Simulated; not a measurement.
System: PtSe2/PtSe2 (1T bilayer).

The cell holds 6 atoms: 2 Pt and 4 Se. Its edges and angles: a = 3.710 Å, b = 3.710 Å, c = 40.900 Å, α = 90.0°, β = 90.0°, γ = 120.0°. Regions: layer 1 (PtSe2), 3 atoms (1 Pt and 2 Se); layer 2 (PtSe2), 3 atoms (1 Pt and 2 Se). Vacuum lies along c.

```xyz
6
Lattice="3.7100 0.0000 0.0000 -1.8550 3.2129 0.0000 0.0000 0.0000 40.9000" Properties=species:S:1:pos:R:3
Pt    0.0000    0.0000   17.3574
Se    0.0000    2.1419   18.6761
Se    1.8550    1.0710   16.0347
Pt    1.8550    1.0710   23.5426
Se    0.0000    0.0000   24.8653
Se    0.0000    2.1419   22.2239
```

The structure was relaxed with PBE-D3(BJ). The runs that relaxed it are not among those shown. Spin-orbit coupling is left out unless a run names it. PAW set soft_2, made with PBE.

Gaps computed with an electronic-structure code without a self-energy: PBE 0.84 eV and PBE+SOC 0.82 eV.

Question: Estimate the G0W0@PBE gap with 6×6×1 mesh, 719 empty bands, screening to 75 eV, default PAW files.

About 1.83 eV: on its mesh the run moves the gap from 1.20 eV by +0.63 eV. Bands and cutoff are finite, so the gap is not at the basis limit. The miss can reach some tenths of an eV and take either sign; the mesh is an error of its own. The mesh in the plane is coarse for a sheet; gap and any exciton binding can still move on denser ones. The runs have no spin polarisation. For a closed low-spin shell that is the natural state; where a d or f shell is open it is a constraint, and the gap is then not the crystal's own. With d states at the gap, one-shot GW leans hard on its start. The many-body steps are scalar-relativistic: spin-orbit coupling is not in them.

Run times and hardware (PtSe2, 6 atoms, k-mesh 6×6×1, cutoff 420 eV), all on 8 threads of Arm Neoverse V2, shared host:

| run | level | empty bands | screening cutoff | frequencies | wall time |
| --- | --- | --- | --- | --- | --- |
| SCF and bands | PBE | – | – | – | 4.1 s |
| G0W0 | PBE | 719 | 75 eV | contour deformation | 6.1 min |
| SCF and bands | PBE, spin-orbit | – | – | – | 26 s |

[Paths, hosts, dates, memory and timing lines, banners, echoed tables and standing remarks are left out of the program output.]

[Logs are printed without paths, hosts, clocks, repeated set-up lines and the standing remarks that a program may print on its own settings, such as how far it seeks lower states.]

[Runs of the session that timed out or met a known fault of the program may be left out.]

[Cells called generated may have been cut or substituted from an entry of the Crystallography Open Database or the Materials Project.]

[Hosts, paths, dates, database ids (printed as entryN), source tags and the programs' standing remarks are cut or masked in the printed files.]
